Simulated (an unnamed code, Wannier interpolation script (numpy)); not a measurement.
# 1 ML Ni on Au(111), fcc site, 2 substrate layers: intrinsic Hall effects

Aim: the intrinsic anomalous Hall and Nernst conductivities of 1 ML Ni on Au(111), fcc site, 2 substrate layers, and how far they are converged.

Main program and level: unnamed code; PBE, plane waves, spinors with spin–orbit coupling; Wannier interpolation.

Report form: the programs' logs are mostly left out.

### 1. Starting point

The cell holds 3 atoms: 2 Au and 1 Ni. Cell: a = 2.878 Å, b = 2.878 Å, c = 18.451 Å, α = 90.0°, β = 90.0°, γ = 120.0°. pseudomorphic film on a typed substrate lattice, hard-sphere layer spacings, unrelaxed, 14 A of vacuum. Vacuum lies along c.

 

### 2. Self-consistent run

Without spin–orbit coupling the anomalous Hall conductivity of a collinear magnet vanishes, so the run uses two-component states. It also sets the energy scale for the windows of the Wannier step. With the coupling on, the direction of the moments lowers the symmetry and decides which components may be finite. A path through the zone is solved too, as a test for the model.

Starting order: parallel moments, majority spin along (0.00, 0.00, 1.00).

File input.yaml:

```yaml
crystal:
  lattice:
    - [2.877925, 0.0, 0.0]
    - [-1.438962, 2.492356, 0.0]
    - [0.0, 0.0, 18.451249]
  atoms:
    - { symbol: Au, position: [0.0, 0.0, 0.379378] }
    - { symbol: Au, position: [0.666667, 0.333333, 0.506731] }
    - { symbol: Ni, position: [0.333333, 0.666667, 0.620622], spin: 1.0, spin_axis: [0.0, 0.0, 1.0] }
kpoints:
  mp_grid: { grid: [7, 7, 1] }
  band_path:
    path:
      - [0.0, 0.0, 0.0]
      - [0.5000000338, 7.08e-08, 0.0]
      - [0.3333333558, 0.3333333816, 0.0]
      - [0.0, 0.0, 0.0]
    npoints: 15
scf:
  occupations: { method: fermi_dirac, width: 0.05 }
  n_extra_bands: 24
  max_iter: 120
  lower_state_search: "off"
hamiltonian:
  xc: pbe
  pseudopotentials: { kind: nc_fr }
magnetization:
  noncollinear: true
  spin_orbit: true
basis:
  ecutwfc: 930.0
output:
  write_bands: true
  eigenvalues: true
checkpoint:
  write: ck
```

The run is started by

```
> dft run input.yaml --threads 4 --pin off --max-ram 10240MiB --backend cpu --events-out ev --progress --plain --runs-dir out
```

It took 86 s on 4 threads of Intel Xeon Platinum 8375C at 2.90GHz (Ice Lake), shared host; peak memory 2.5 GiB; 5.5 min of CPU time.

Read from the output:

```
Fermi energy  : 3.599 eV
magnetization : 0.5877 μB
```

Spin moment about the atom, smooth weight 0.5 Å wide by atom:

```csv
atom,x (μB),y (μB),z (μB),size
Au1,0.000,0.000,-0.004,0.004
Au2,0.000,0.000,0.003,0.003
Ni3,0.000,0.000,0.591,0.591
```

The run ends ferromagnetic, in the typed pattern.

The cutoff lies under the one recommended for these potentials, to save time; total energies need not be converged at it.

### 3. Overlaps and projections

The dense sums are done on a tight-binding model made from this coarse mesh. The frozen window covers the Fermi energy, where the model has to be best; the outer window reaches high to give the trial orbitals states to project on.

Trial orbitals: Au 6s, Au 6p, Au 5d, Ni 4s, Ni 4p and Ni 3d (54 spinor functions). The windows are counted from the Fermi energy of the run before: outer to 38.0 eV above it, frozen to 2.0 eV.

input.yaml, the sections that differ from step 2:

```yaml
kpoints:
  mp_grid: { grid: [7, 7, 1] }
checkpoint:
  read: ck
  post_process_only: true
output:
  wannier:
    kmesh: [5, 5, 1]
    projections:
      - { species: Au, l: s, shell: 6 }
      - { species: Au, l: p, shell: 6 }
      - { species: Au, l: d, shell: 5 }
      - { species: Ni, l: s, shell: 4 }
      - { species: Ni, l: p, shell: 4 }
      - { species: Ni, l: d, shell: 3 }
    seedname: w
    disentanglement: { window: [-5.43, 41.6], frozen_window: [-5.43, 5.6] }
# crystal, scf, hamiltonian, magnetization, basis: as in step 2
```

The job ended after 4 min (4 threads; peak memory 5.5 GiB).

The run warns that some states missed the solver's threshold; the test on the path below shows whether that reached the model.

The run wrote the overlaps, projections and energies for the next step.

### 4. Berry-phase sums

The Berry curvature peaks sharply where spin–orbit coupling splits states near the Fermi energy, so the sum is repeated on finer meshes, and a temperature smooths the occupation step.

A script picks the subspace from the projections, lowers the spread by a short descent, and takes spin and orbital operators from the orthonormalised projections. Pairs of states closer than 0.02 eV are damped in the spin and orbital sums (the key broadening serves the optics alone). Meshes are rounded to multiples of the Wannier mesh, and the results are averaged over the point group, which imposes its zeros and equalities. The tops of the windows are set anew from the energies on the Wannier mesh. The cell holds 18.5 Å along the normal, vacuum included. Logs give S/cm of that cell; tables and results give the sheet's conductance, and components with a current or field along the normal have no meaning. The axis is that of the majority spin, which the programs print as a positive magnetization.

File berry.in:

```
seed = w
model = projections
fermi_energy = 3.59915
temperature = 200
threads = 4
electrons = 32
moments = -0.000 0.000 -0.004  0.000 -0.000 0.003  0.000 0.000 0.591
meshes = 50 50 1  105 105 1  160 160 1
reduce_mesh = true
outer_window = -5.43 41.12
frozen_window = -5.43 5.60
subspace_iterations = 15
spread_steps = 150
start = atomic
broadening = 0.05
plane = -0.5 -0.5 -0.0  1 0 0  0 1 0
plane_points = 61
node_window = 0.2
node_mesh = 10
tight_binding_limit = true
bands_file = bands.tsv
path = 0 0 0  0.50000003 7.08e-08 0  0.33333336 0.33333338 0  0 0 0
check_window = 1.5
```

The run is started by

```
> python berry.py berry.in
```

Elapsed: 50 s, on 4 threads; peak memory 0.77 GiB.

Counting electrons on the dense mesh moves the Fermi energy by -36 meV from the typed one; the mesh and smearing of the self-consistent run and the miss of the model all enter. All sums of the script use the moved value.

The model follows the run's bands within 1.5 eV of the Fermi energy to 31 meV r.m.s. and 225 meV at worst, inside the 50 and 400 meV that were set as limits.

Wannier model against the run's bands. Electronic bands along the path, in eV, zero at the Fermi level of the self-consistent run; # counts the bands kept:

```csv
point,#28,#29,#30,#31,#32,#33,#34,#35
Γ,-1.20,-1.04,-0.75,-0.73,-0.55,-0.52,-0.47,-0.17
0.47 of the way,-1.05,-0.97,-0.84,-0.62,-0.38,-0.28,-0.14,0.56
M,-0.35,-0.19,0.21,0.40,0.62,1.55,1.59,1.96
0.47 of the way,-0.44,-0.21,-0.10,1.48,2.01,2.26,2.31,2.98
K,-0.69,-0.54,-0.02,3.00,3.13,3.33,3.37,4.45
0.47 of the way,-0.99,-0.88,-0.70,-0.54,-0.30,-0.17,0.04,1.37
Γ,-1.20,-1.04,-0.75,-0.73,-0.55,-0.52,-0.47,-0.17
```

The same for DFT:

```csv
point,#28,#29,#30,#31,#32,#33,#34,#35
Γ,-1.20,-1.04,-0.75,-0.73,-0.56,-0.52,-0.47,-0.17
M,-0.37,-0.19,0.20,0.32,0.51,1.32,1.37,1.71
K,-0.69,-0.54,-0.01,2.83,2.95,3.17,3.22,4.05
Γ,-1.20,-1.04,-0.75,-0.73,-0.56,-0.52,-0.47,-0.17
```

On the meshes from coarse to fine the Hall conductance at 200 K reads 0.596, 0.799 and 0.778 e²/h. The last step changes it by about 3 %.

On the meshes from coarse to fine the spin Hall component z:xy at 200 K reads 0.543, 0.514 and 0.515 (hbar/e) e²/h. The last step changes it by under 1 %, so at the Fermi energy the sum has settled for this model.

T = 200 K, mesh [160, 160, 1]. The anomalous Hall conductivity, xy by shift of the Fermi energy, zero at the neutral filling:

shift of the Fermi energy (eV), anomalous Hall conductivity, xy (e²/h) and a bar from the least value:
```
    -1.50      -0.03 ################
    -1.40       1.46 #######################
    -1.30       2.26 ###########################
    -1.20       0.64 ###################
    -1.10      -1.69 ########
    -1.00       0.06 ################
    -0.90      -0.37 ##############
    -0.80       0.13 #################
    -0.65      -3.34 
    -0.55      -1.91 #######
    -0.45      -1.38 #########
    -0.35      -2.41 ####
    -0.25      -1.41 #########
    -0.15       2.60 ############################
    -0.05       1.23 ######################
     0.00       0.78 ####################
     0.05       1.09 #####################
     0.15       2.94 ##############################
     0.25       1.88 #########################
     0.35       0.42 ##################
     0.45       0.17 #################
     0.55       0.06 ################
     0.65       0.01 ################
     0.80      -0.03 ################
     0.90      -0.04 ################
     1.00      -0.06 ################
     1.10      -0.07 ################
     1.20      -0.09 ################
     1.30      -0.10 ###############
     1.40      -0.11 ###############
     1.50      -0.12 ###############
```

T = 200 K, mesh [160, 160, 1]. Spin Hall conductivity, z:xy against shift of the Fermi energy, zero at the neutral filling:

| shift of the Fermi energy (eV) | spin Hall conductivity, z:xy ((hbar/e) e²/h) |
| --- | --- |
| -1.50 | 1.48 |
| -1.40 | 1.38 |
| -1.30 | 1.26 |
| -1.20 | 0.879 |
| -1.10 | -0.036 |
| -1.00 | -0.347 |
| -0.90 | -0.064 |
| -0.80 | 1.31 |
| -0.65 | 2.57 |
| -0.55 | 1.98 |
| -0.45 | 1.19 |
| -0.35 | 0.153 |
| -0.25 | 0.557 |
| -0.15 | 1.76 |
| -0.05 | 0.772 |
| 0.00 | 0.515 |
| 0.05 | 0.448 |
| 0.15 | 1.08 |
| 0.25 | 1.14 |
| 0.35 | 0.672 |
| 0.45 | 0.568 |
| 0.55 | 0.527 |
| 0.65 | 0.504 |
| 0.80 | 0.484 |
| 0.90 | 0.472 |
| 1.00 | 0.461 |
| 1.10 | 0.451 |
| 1.20 | 0.436 |
| 1.30 | 0.424 |
| 1.40 | 0.412 |
| 1.50 | 0.402 |

Sign(Ω) log10(1 + |Ω|/Å²), Ω along z of the filled states over k along [1.0, 0.0, 0.0] and k along [0.0, 1.0, 0.0].

Ten even steps from '0' (-1.35) to '9' (0.90), each cell a mean:
```
775589999887457777765444456777
876989999999878776666555556667
960445788887555037766666666667
630224677777763111455566666555
431645566666665545234456666554
333655556666665555653345566554
433655555544444555565434556654
433655544337974344555643456665
731655544325665433455564247667
860445554325566543345555415777
871124555325567655334555310677
576834665535667766563566544966
455654766655866556695566675555
544689877666565555575566677996
755578997766653222233666687998
755556898876665444444566688998
855555689987665555445556677998
755555557899665555555555566998
755555555689643245555555324598
555555555556577025555666402955
445555555554457422233332212666
554577777765456788644333458886
```
Columns: k along [1.0, 0.0, 0.0] from -0.5 to 0.5; rows upwards: k along [0.0, 1.0, 0.0] from -0.5 to 0.5.

### 5. By hand

The log gives 163.3 S/cm for a cell 18.45 Å high. A sheet's conductance is that value times the height: 163.3 S/cm × 18.45×10⁻⁸ cm = 3.013×10⁻⁵ S. One quantum is e²/h = 3.874×10⁻⁵ S, so the sheet carries 0.778 e²/h, whatever the vacuum.

### 6. Summary of results

```
state                                                     : ferromagnetic
anomalous Hall conductivity at 200 K, σ_xy                : 0.778 e²/h
anomalous Nernst conductivity at 200 K                    : 0.022 nA/K, in doubt
spin Hall conductivity z:xy (spin:current,field) at 200 K : 0.515 (hbar/e) e²/h
Wannier functions                                         : 54, miss along the path 31 meV r.m.s. near the Fermi energy
```

What this shows: At 200 K the intrinsic Hall conductivity of the sheet is 0.778 e²/h. The spin Hall conductivity z:xy is 0.515 (hbar/e) e²/h. Within ±1.0 eV this spin Hall component is largest in size, about 2.6, with the Fermi energy shifted by -0.65 eV, and it changes sign in that range; away from zero shift the mesh wasn't checked. In doubt: the Nernst value (not converged in the mesh; not checked against a second model) and the spin Hall value (on the coarsest mesh the averaging over the point group removed a part that isn't small against it). A shift of the Fermi energy by ±0.1 eV moves the largest component between 0.778 and 2.76 e²/h, so doping, disorder or another functional can change it much. Leaving out the off-diagonal position elements (the tight-binding limit) moves the Hall vector by 1.2 %. The curvature on the map reaches about 79 Å². In the results only the spin Hall component with the spin along the moments is given; where spin–orbit splittings are small, it also hangs on the damping of close pairs (0.02 eV here). Only the intrinsic part is computed; wherever there are carriers, scattering adds side-jump and skew parts of either sign. The typed magnetic state was kept; it was not shown to be the lowest, and a real sample may order otherwise. The atoms were not relaxed.

[Logs and program files are shortened in this print: banners, set-up blocks, solver, clock and traceback lines can be left out without a mark of their own.]

[Logs are printed without paths, hosts, clocks, repeated set-up lines and the standing remarks that a program may print on its own settings, such as how far it seeks lower states.]

[Hosts, paths, dates, database ids (printed as entryN), source tags and the programs' standing remarks are cut or masked in the printed files.]

[Where a cell is said to come from a database of computed structures, the database is the Materials Project.]

[Lattice constants of own cells that a recipe calls measured were typed without a cited source.]
